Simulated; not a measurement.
# How the conductance of TiC/SiC/TiN changes with thickness, part 5 of 5

How fast does the current through TiC/SiC/TiN fall with each added layer? The lower electrode is TiC rock salt(111), the upper one TiN rock salt(111); the barrier is SiC wurtzite(0001) (whole bilayers). In the first transport cell, after relaxation, the nearest pair of electrode and barrier is Ti–C at 2.12 Å, along the normal, at the lower face and Ti–C at 2.70 Å, along the normal, at the upper one. All share a net of side 3.09 Å, which strains the lower electrode by +0.9 %, the upper one by +2.8 % and the barrier by +0.0 %, against typed lattice constants near PBE's. The first steps treat the bulk electrodes alone.

PBE DFT, plane waves, PAW files (the session's first sound run).

So far, transmission at the Fermi level (a spin, zone mean): step 4 (transmission over a wide range of energy) 8.6e-5; step 5 (conductance, atomic planes in the barrier 4, gap between the electrodes 7.35 Å) 0.00213; step 6 (conductance on a fine mesh, 38 atoms) 8.5e-5. Also channels of the lower lead: step 4 0.271; step 6 0.363.

### 7. Conductance on a fine mesh, atomic planes in the barrier 12, gap between the electrodes 17.47 Å

Level of this step: PBE DFT, plane waves, PAW files; ballistic transmission by layer matching between semi-infinite leads.

System of this step: TiC/SiC/TiN. The cell holds 42 atoms: 16 Ti, 13 C, 6 Si and 7 N. Its edges and angles: a = 3.090 Å, b = 3.090 Å, c = 65.239 Å, α = 90.0°, β = 90.0°, γ = 120.0°. Regions: left electrode, 15 atoms (8 Ti and 7 C); barrier, 12 atoms (6 C and 6 Si); right electrode, 15 atoms (8 Ti and 7 N). Vacuum lies along c.

Barrier layers are added or taken out in the middle, and the relaxed faces stay.

File input.yaml:

```yaml
crystal:
  lattice:
    - [3.09, 0.0, 0.0]
    - [-1.545, 2.6760184977, 0.0]
    - [0.0, 0.0, 65.2392042446]
  atoms:
    - { symbol: Ti, position: [0.33333333, 0.66666667, 0.1072974461] }
    - { symbol: C, position: [0.66666667, 0.33333333, 0.12637666] }
    - { symbol: Ti, position: [0.0, 0.0, 0.145455874] }
    - { symbol: C, position: [0.33333333, 0.66666667, 0.1645350879] }
    - { symbol: Ti, position: [0.66666667, 0.33333333, 0.1836143019] }
    - { symbol: C, position: [0.0, 0.0, 0.2026935158] }
    - { symbol: Ti, position: [0.33333333, 0.66666667, 0.2217727298] }
    - { symbol: C, position: [0.66666667, 0.33333333, 0.2408519437] }
    - { symbol: Ti, position: [0.0, 0.0, 0.2599311577] }
    - { symbol: C, position: [0.33333333, 0.66666667, 0.2790103716] }
    - { symbol: Ti, position: [0.66666667, 0.33333333, 0.2980895856] }
    - { symbol: C, position: [0.0, 0.0, 0.3171687995] }
    - { symbol: Ti, position: [0.33333333, 0.66666667, 0.3362480135] }
    - { symbol: C, position: [0.66666667, 0.33333333, 0.3553272274] }
    - { symbol: Ti, position: [0.0, 0.0, 0.3692759156] }
    - { symbol: C, position: [0.0, 0.0, 0.4018475367] }
    - { symbol: Si, position: [0.33333333, 0.66666667, 0.4106317824] }
    - { symbol: C, position: [0.33333333, 0.66666667, 0.4405312276] }
    - { symbol: Si, position: [0.0, 0.0, 0.4495825576] }
    - { symbol: C, position: [0.0, 0.0, 0.4793335671] }
    - { symbol: Si, position: [0.33333333, 0.66666667, 0.4884603595] }
    - { symbol: C, position: [0.33333333, 0.66666667, 0.518110278] }
    - { symbol: Si, position: [0.0, 0.0, 0.527161608] }
    - { symbol: C, position: [0.0, 0.0, 0.5569126174] }
    - { symbol: Si, position: [0.33333333, 0.66666667, 0.5660394098] }
    - { symbol: C, position: [0.33333333, 0.66666667, 0.5956893283] }
    - { symbol: Si, position: [0.0, 0.0, 0.6053043192] }
    - { symbol: Ti, position: [0.33333333, 0.66666667, 0.6371205121] }
    - { symbol: "N", position: [0.66666667, 0.33333333, 0.6529259435] }
    - { symbol: Ti, position: [0.0, 0.0, 0.6713702981] }
    - { symbol: "N", position: [0.33333333, 0.66666667, 0.6898146528] }
    - { symbol: Ti, position: [0.66666667, 0.33333333, 0.7082590074] }
    - { symbol: "N", position: [0.0, 0.0, 0.7267033621] }
    - { symbol: Ti, position: [0.33333333, 0.66666667, 0.7451477167] }
    - { symbol: "N", position: [0.66666667, 0.33333333, 0.7635920714] }
    - { symbol: Ti, position: [0.0, 0.0, 0.782036426] }
    - { symbol: "N", position: [0.33333333, 0.66666667, 0.8004807807] }
    - { symbol: Ti, position: [0.66666667, 0.33333333, 0.8189251353] }
    - { symbol: "N", position: [0.0, 0.0, 0.83736949] }
    - { symbol: Ti, position: [0.33333333, 0.66666667, 0.8558138446] }
    - { symbol: "N", position: [0.66666667, 0.33333333, 0.8742581993] }
    - { symbol: Ti, position: [0.0, 0.0, 0.8927025539] }
kpoints:
  mp_grid: { grid: [12, 12, 1] }
scf:
  occupations: { method: fermi_dirac, width: 0.1 }
  max_iter: 150
hamiltonian:
  xc: pbe
output:
  transmission:
    kmesh: [30, 30]
    e_range: [-0.26, 0.27]
    de: 0.0375
    leads: [[6, 8], [34, 36]]
```

On the command line:

```console
> dft run input.yaml --threads 4 --pin off --max-ram 10240MiB --backend cpu --events-out ev --progress --plain --runs-dir out
```

Numbers of over 12 decimals in the logs are rounded to 6 here.

The log of the run:

```text
[...]
Crystal: 42 atoms, lattice volume = 539.456 Å³
Basis set: ecut = 420 eV, 10479 PW (Γ)
Bands: 194, of which v1, the nominal top of the filled ones, is band 152 counted from 1 (151 counted from 0)
Symmetry: 6 space group operations
[...]
k-points: 19 of 144 (time reversal used)
[...]
channels       : 3.633333e-1 a spin
[...]
slowest decay  : 0.0170 /Å at (0.3667, 0.0667)
[...]
filled         : 23.0 meV under the level at which it is neutral
    channels       : 1.386667e0 a spin
[...]
slowest decay  : 0.2818 /Å at (0.3333, 0.3333)
  junction   : crystal 0 to crystal 1, 16.87 to 48.52 Å
    transmission   : 6.652953e-6 a spin
[...]
resistance     : 1.6003e2 Ω µm² beyond half of each lead's own
[key lines of the parts left out:]
SCF converged after 12 iterations
Free energy (F): -49795.288335 eV
Fermi energy:    10.616135 eV
```

It took 3.7 min on 4 threads of Arm Neoverse V1, shared host; peak memory 3.1 GiB.

One spin. Transmission, zone mean against energy, zero at the Fermi level:

```tsv
energy (eV)	transmission, zone mean
-0.260	2.8e-6
-0.223	3.0e-6
-0.185	2.8e-6
-0.147	3.5e-6
-0.110	4.0e-6
-0.072	4.1e-6
-0.035	5.4e-6
0.003	6.7e-6
0.040	7.8e-6
0.077	9.7e-6
0.115	1.1e-5
0.152	1.4e-5
0.190	1.7e-5
0.228	2.5e-5
0.265	3.5e-5
```

G = 6.2e9 S/m² (1/G = 160 Ω µm²), 0.078 times the step before of this kind. The largest error estimate is 32 %, from the leads' potential steps. In the worse lead the potential repeats within 36 meV, which the program flags as too much for a lead, so G carries that doubt.

### 8. The series together

Times are for 4 threads of Arm Neoverse V1, shared host. The runs compared:

```tsv
no.	gap between the electrodes (Å)	junction conductance (S/m²)	resistance-area product beyond the leads (Ω um²)	time	memory (GiB)
1	7.35	2.09e12	0.4770	2.7 min	2.3
2	12.41	8.01e10	12.48	3.4 min	2.7
3	17.47	6.25e9	160.0	3.7 min	3.1
```

The runs together. The transmission, zone mean by energy, zero at the Fermi level:

```tsv
energy (eV)	7.35	12.41	17.47
-0.260	4.0e-4	2.8e-5	2.8e-6
-0.223	5.0e-4	3.5e-5	3.0e-6
-0.185	5.9e-4	3.3e-5	2.8e-6
-0.147	7.5e-4	4.2e-5	3.5e-6
-0.110	8.6e-4	4.7e-5	4.0e-6
-0.072	9.6e-4	5.0e-5	4.1e-6
-0.035	0.00143	6.5e-5	5.4e-6
0.003	0.00213	8.5e-5	6.7e-6
0.040	0.00286	1.1e-4	7.8e-6
0.077	0.00419	1.3e-4	9.7e-6
0.115	0.00563	1.6e-4	1.1e-5
0.152	0.00749	1.8e-4	1.4e-5
0.190	0.0109	2.3e-4	1.7e-5
0.228	0.0172	3.0e-4	2.5e-5
0.265	0.0312	4.2e-4	3.5e-5
```

### 9. Decay with thickness

This step: Fit of the logarithm of the conductance against the barrier's thickness, from PBE DFT, plane waves, PAW files.

No new run: the logarithm is fitted against the thickness.

This step gave:

| Property | Result |
| --- | --- |
| decay constant of the conductance | 0.57 Å⁻¹ |
| r.m.s. misfit of ln G | 0.17 |

From the end points alone, β = ln(2.09e+12 / 6.25e+09) / 10.12 Å = 5.81 / 10.12 Å = 0.57 Å⁻¹. One end point carries an error estimate of 50 %; a factor of 1.5 on it would move β by 0.04 Å⁻¹.

### 10. A repeat with changed settings, 38 atoms

This step: PBE DFT, plane waves, PAW files; ballistic transmission by layer matching between semi-infinite leads; changed: output.transmission.kpoints = null, output.transmission.kmesh = [1, 1].

System of this step: TiC/SiC/TiN. The cell holds 38 atoms: 16 Ti, 11 C, 4 Si and 7 N. Cell: a = 3.090 Å, b = 3.090 Å, c = 60.178 Å, α = 90.0°, β = 90.0°, γ = 120.0°. Regions: left electrode, 15 atoms (8 Ti and 7 C); barrier, 8 atoms (4 C and 4 Si); right electrode, 15 atoms (8 Ti and 7 N). Vacuum lies along c.

The setting was drawn as a possible misstep, on purpose. Where the input is shown as a difference, that is against the step before, not the twin.

File input.yaml:

```yaml
crystal:
  lattice:
    - [3.09, 0.0, 0.0]
    - [-1.545, 2.6760184977, 0.0]
    - [0.0, 0.0, 60.1780087345]
  atoms:
    - { symbol: Ti, position: [0.33333333, 0.66666667, 0.1163215624] }
    - { symbol: C, position: [0.66666667, 0.33333333, 0.1370054096] }
    - { symbol: Ti, position: [0.0, 0.0, 0.1576892568] }
    - { symbol: C, position: [0.33333333, 0.66666667, 0.1783731039] }
    - { symbol: Ti, position: [0.66666667, 0.33333333, 0.1990569511] }
    - { symbol: C, position: [0.0, 0.0, 0.2197407983] }
    - { symbol: Ti, position: [0.33333333, 0.66666667, 0.2404246455] }
    - { symbol: C, position: [0.66666667, 0.33333333, 0.2611084926] }
    - { symbol: Ti, position: [0.0, 0.0, 0.2817923398] }
    - { symbol: C, position: [0.33333333, 0.66666667, 0.302476187] }
    - { symbol: Ti, position: [0.66666667, 0.33333333, 0.3231600341] }
    - { symbol: C, position: [0.0, 0.0, 0.3438438813] }
    - { symbol: Ti, position: [0.33333333, 0.66666667, 0.3645277285] }
    - { symbol: C, position: [0.66666667, 0.33333333, 0.3852115756] }
    - { symbol: Ti, position: [0.0, 0.0, 0.4003334007] }
    - { symbol: C, position: [0.0, 0.0, 0.4356444168] }
    - { symbol: Si, position: [0.33333333, 0.66666667, 0.4451674504] }
    - { symbol: C, position: [0.33333333, 0.66666667, 0.4775815508] }
    - { symbol: Si, position: [0.0, 0.0, 0.4873941315] }
    - { symbol: C, position: [0.0, 0.0, 0.5196473121] }
    - { symbol: Si, position: [0.33333333, 0.66666667, 0.5295417018] }
    - { symbol: C, position: [0.33333333, 0.66666667, 0.5616852893] }
    - { symbol: Si, position: [0.0, 0.0, 0.5721089369] }
    - { symbol: Ti, position: [0.33333333, 0.66666667, 0.6066009905] }
    - { symbol: "N", position: [0.66666667, 0.33333333, 0.6237357178] }
    - { symbol: Ti, position: [0.0, 0.0, 0.6437313116] }
    - { symbol: "N", position: [0.33333333, 0.66666667, 0.6637269054] }
    - { symbol: Ti, position: [0.66666667, 0.33333333, 0.6837224993] }
    - { symbol: "N", position: [0.0, 0.0, 0.7037180931] }
    - { symbol: Ti, position: [0.33333333, 0.66666667, 0.7237136869] }
    - { symbol: "N", position: [0.66666667, 0.33333333, 0.7437092808] }
    - { symbol: Ti, position: [0.0, 0.0, 0.7637048746] }
    - { symbol: "N", position: [0.33333333, 0.66666667, 0.7837004684] }
    - { symbol: Ti, position: [0.66666667, 0.33333333, 0.8036960622] }
    - { symbol: "N", position: [0.0, 0.0, 0.8236916561] }
    - { symbol: Ti, position: [0.33333333, 0.66666667, 0.8436872499] }
    - { symbol: "N", position: [0.66666667, 0.33333333, 0.8636828437] }
    - { symbol: Ti, position: [0.0, 0.0, 0.8836784376] }
kpoints:
  mp_grid: { grid: [12, 12, 1] }
scf:
  occupations: { method: fermi_dirac, width: 0.1 }
  max_iter: 150
hamiltonian:
  xc: pbe
output:
  transmission:
    kmesh: [1, 1]
    e_range: [-2.5, 2.5]
    de: 0.1
    leads: [[6, 8], [30, 32]]
  dos: { projected: true, e_range: [-6, 5], de: 0.05 }
  write_potential: true
  write_density: true
  volumetric_format: npy
```

The log of the run:

```text
[...]
Crystal: 38 atoms, lattice volume = 497.606 Å³
Basis set: ecut = 420 eV, 9681 PW (Γ)
Bands: 182, of which v1, the nominal top of the filled ones, is band 144 counted from 1 (143 counted from 0)
Symmetry: 6 space group operations
[...]
k-points: 19 of 144 (time reversal used)
[...]
SCF iter   1: F=—  HF=-48021.145299 eV  |F-HF|=—  |Δ(HF+E_count)|=         —  Δρ=8.04e-3  dr2=2.46e1  ethr=1.77e-3  ⟨swp⟩=8.2  Hψ=16695  notcnv=0
[...]
SCF iter  11: F=-48021.017453 eV  HF=-48021.017453 eV  |F-HF|=2.62e-8  |Δ(HF+E_count)|=   1.39e-8  Δρ=1.15e-6  dr2=3.57e-8  ethr=3.48e-11  ⟨swp⟩=9.9  Hψ=9722  notcnv=0
SCF 1 converged in 11 iterations: F = -48021.017453 eV  dr2 = 3.57e-8
[...]
transmission: 8 of 50 steps passed
transmission: 12 of 50 steps passed
[...]
transmission: 50 of 50 steps passed
[...]
SCF converged after 11 iterations
Free energy (F): -48021.017453 eV
[...]
Internal energy: -48020.491701 eV  (E = F + TS)
E sigma→0 (E₀):  -48020.754577 eV
Entropy (-TS):   -0.525753 eV (-13.836 meV/atom)
Fermi energy:    10.634781 eV
[...]
--- Band table (eV; the first three rows and the last of 19) ---
  k-point 0: bands = [... 140 lower, 10.4928, 10.5658, 10.5658, 10.6856, 10.7990, 10.9111, 10.9111, 10.9364, ... 34 higher]
  k-point 1: bands = [... 140 lower, 10.4414, 10.4695, 10.6275, 10.6512, 10.6811, 10.6956, 10.8047, 10.8860, ... 34 higher]
  k-point 2: bands = [... 140 lower, 10.2358, 10.3185, 10.4726, 10.5812, 10.6716, 10.7198, 10.9423, 10.9771, ... 34 higher]
  k-point 18: bands = [... 140 lower, 10.6164, 10.6308, 10.9497, 10.9665, 10.9945, 11.0694, 11.1961, 11.2116, ... 34 higher]
--- Transmission ---
  basis      : 73 plane waves across, 50 finite elements along
  points     : 1, standing for a mesh of 1 x 1
[...]
channels       : 3.000000e0 a spin
[...]
channels       : 3.000000e0 a spin
[...]
junction   : crystal 0 to crystal 1, 16.87 to 43.46 Å
    transmission   : 1.251168e-4 a spin
[...]
```

Elapsed: 2.8 min, on 4 threads; peak memory 3.2 GiB; 11 min of CPU time.

Residual by cycle:

cycle, log10 residual and a bar from the least value:
```
        1        1.4 ##############################
        2        0.1 ##########################
        3       -1.1 ######################
        4       -2.3 #################
        5       -3.4 ##############
        6       -4.1 ###########
        7       -4.6 ##########
        8       -5.3 #######
        9       -5.8 ######
       10       -6.6 ###
       11       -7.4
```

The run finished. A setting was moved off its sound value on purpose, so it serves as a test and not as the result.

The fault put into the input: one point across the current (output.transmission.kmesh = [1, 1]).

The transmission at the Fermi level, both spins, is 2.5e-4 against 1.7e-4 in the twin: a change of +45 %.

Side by side:

```tsv
quantity	this run	sound run	difference
transmission at the Fermi level (a spin, zone mean)	1.251e-4	8.620e-5	3.9e-5
channels of the lower lead	3	0.27083	2.73
channels of the upper lead	3	1.4167	1.58
```

The two runs differ clearly in the channels of the lower lead: 3 against 0.271.

### 11. The same cell, other settings, 34 atoms

This step: PBE DFT, plane waves, PAW files; ballistic transmission by layer matching between semi-infinite leads; changed: output.transmission.leads = [[0, 37]].

System of this step: TiC/SiC/TiN. The cell holds 34 atoms: 16 Ti, 9 C, 2 Si and 7 N. Cell: a = 3.090 Å, b = 3.090 Å, c = 55.117 Å, α = 90.0°, β = 90.0°, γ = 120.0°. Regions: left electrode, 15 atoms (8 Ti and 7 C); barrier, 4 atoms (2 C and 2 Si); right electrode, 15 atoms (8 Ti and 7 N). Vacuum lies along c.

This run repeats an earlier one, its twin (the conductance run, 4 atomic planes between the electrodes), with one setting changed (output.transmission.leads; files written aside). The setting was drawn as a possible misstep, on purpose. Where the input is shown as a difference, that is against the step before, not the twin.

File input.yaml:

```yaml
crystal:
  lattice:
    - [3.09, 0.0, 0.0]
    - [-1.545, 2.6760184977, 0.0]
    - [0.0, 0.0, 55.1168132244]
  atoms:
    - { symbol: Ti, position: [0.33333333, 0.66666667, 0.1270029886] }
    - { symbol: C, position: [0.66666667, 0.33333333, 0.1495861653] }
    - { symbol: Ti, position: [0.0, 0.0, 0.1721693421] }
    - { symbol: C, position: [0.33333333, 0.66666667, 0.1947525189] }
    - { symbol: Ti, position: [0.66666667, 0.33333333, 0.2173356956] }
    - { symbol: C, position: [0.0, 0.0, 0.2399188724] }
    - { symbol: Ti, position: [0.33333333, 0.66666667, 0.2625020491] }
    - { symbol: C, position: [0.66666667, 0.33333333, 0.2850852259] }
    - { symbol: Ti, position: [0.0, 0.0, 0.3076684027] }
    - { symbol: C, position: [0.33333333, 0.66666667, 0.3302515794] }
    - { symbol: Ti, position: [0.66666667, 0.33333333, 0.3528347562] }
    - { symbol: C, position: [0.0, 0.0, 0.375417933] }
    - { symbol: Ti, position: [0.33333333, 0.66666667, 0.3980011097] }
    - { symbol: C, position: [0.66666667, 0.33333333, 0.4205842865] }
    - { symbol: Ti, position: [0.0, 0.0, 0.4370946989] }
    - { symbol: C, position: [0.0, 0.0, 0.4756482094] }
    - { symbol: Si, position: [0.33333333, 0.66666667, 0.4860457119] }
    - { symbol: C, position: [0.33333333, 0.66666667, 0.5214362924] }
    - { symbol: Si, position: [0.0, 0.0, 0.5328171092] }
    - { symbol: Ti, position: [0.33333333, 0.66666667, 0.5704764546] }
    - { symbol: "N", position: [0.66666667, 0.33333333, 0.5891846074] }
    - { symbol: Ti, position: [0.0, 0.0, 0.6110163308] }
    - { symbol: "N", position: [0.33333333, 0.66666667, 0.6328480542] }
    - { symbol: Ti, position: [0.66666667, 0.33333333, 0.6546797776] }
    - { symbol: "N", position: [0.0, 0.0, 0.676511501] }
    - { symbol: Ti, position: [0.33333333, 0.66666667, 0.6983432243] }
    - { symbol: "N", position: [0.66666667, 0.33333333, 0.7201749477] }
    - { symbol: Ti, position: [0.0, 0.0, 0.7420066711] }
    - { symbol: "N", position: [0.33333333, 0.66666667, 0.7638383945] }
    - { symbol: Ti, position: [0.66666667, 0.33333333, 0.7856701179] }
    - { symbol: "N", position: [0.0, 0.0, 0.8075018413] }
    - { symbol: Ti, position: [0.33333333, 0.66666667, 0.8293335647] }
    - { symbol: "N", position: [0.66666667, 0.33333333, 0.851165288] }
    - { symbol: Ti, position: [0.0, 0.0, 0.8729970114] }
kpoints:
  mp_grid: { grid: [12, 12, 1] }
scf:
  occupations: { method: fermi_dirac, width: 0.1 }
  max_iter: 150
hamiltonian:
  xc: pbe
output:
  transmission:
    kmesh: [30, 30]
    e_range: [-0.26, 0.27]
    de: 0.0375
    leads: [[0, 37]]
```

The log of the run:

```text
Error: inconsistent input (output.transmission.leads, crystal): the lead [0, 37] names a site that the cell does not have: it has 34, counted from 0.
List the leads and leave barriers out. Name each by two sites of one ion a step apart, counted from 0. A search, which can't tell a lead from a barrier or a film with its gap, finds:
  [5, 7]  Ti1C1, period 2.4894 Å from a height of 14.38 Å
  [26, 28]  Ti1N1, period 2.4066 Å from a height of 38.40 Å
```

Run time: 0.06 s. Hardware: 4 threads; peak memory 0.097 GiB.

The input was rejected at the start.

The program's message: “Error: inconsistent input (output.transmission.leads, crystal): the lead [0, 37] names a site that the cell does not have: it has 34, counted from 0.”

The change that led to it: output.transmission.leads = [[0, 37]].

### 12. What came out

| Property | Result |
| --- | --- |
| 1/G at 7.35 Å gap | 0.479 Ω um² |
| 1/G at 17.5 Å gap | 160 Ω um² |
| decay constant β | 0.57 Å⁻¹ |

**Reading.** A fit of ln G against d gives β = 0.57 Å⁻¹, and step by step the slopes are 0.64 and 0.50 Å⁻¹. They differ by more than a fifth, so the fit is an average; how much of this is a real bend and how much error of the runs wasn't traced. At the Fermi level the layers of the barrier in the wide-window run (8 planes) hold from 0.0045 to 0.074 states an eV and atom. The program's largest error estimate on these conductances is 50 %, from the leads' potential steps, in the run that gave 2.1e12 S/m². In 3 of these 3 runs a lead's potential steps by more than 25 meV, which the program flags as too much. No spin-orbit coupling, phonons, disorder or image charges enter; the interfaces are ordered, one cell wide and lattice-matched by strain. Semilocal gaps are too small, which can bring a band edge of the barrier nearer to the Fermi level than it is.

[Logs are printed without paths, hosts, clocks, repeated set-up lines and the standing remarks that a program may print on its own settings, such as how far it seeks lower states.]

[Hosts, paths, dates, database ids (printed as entryN), source tags and the programs' standing remarks are cut or masked in the printed files.]
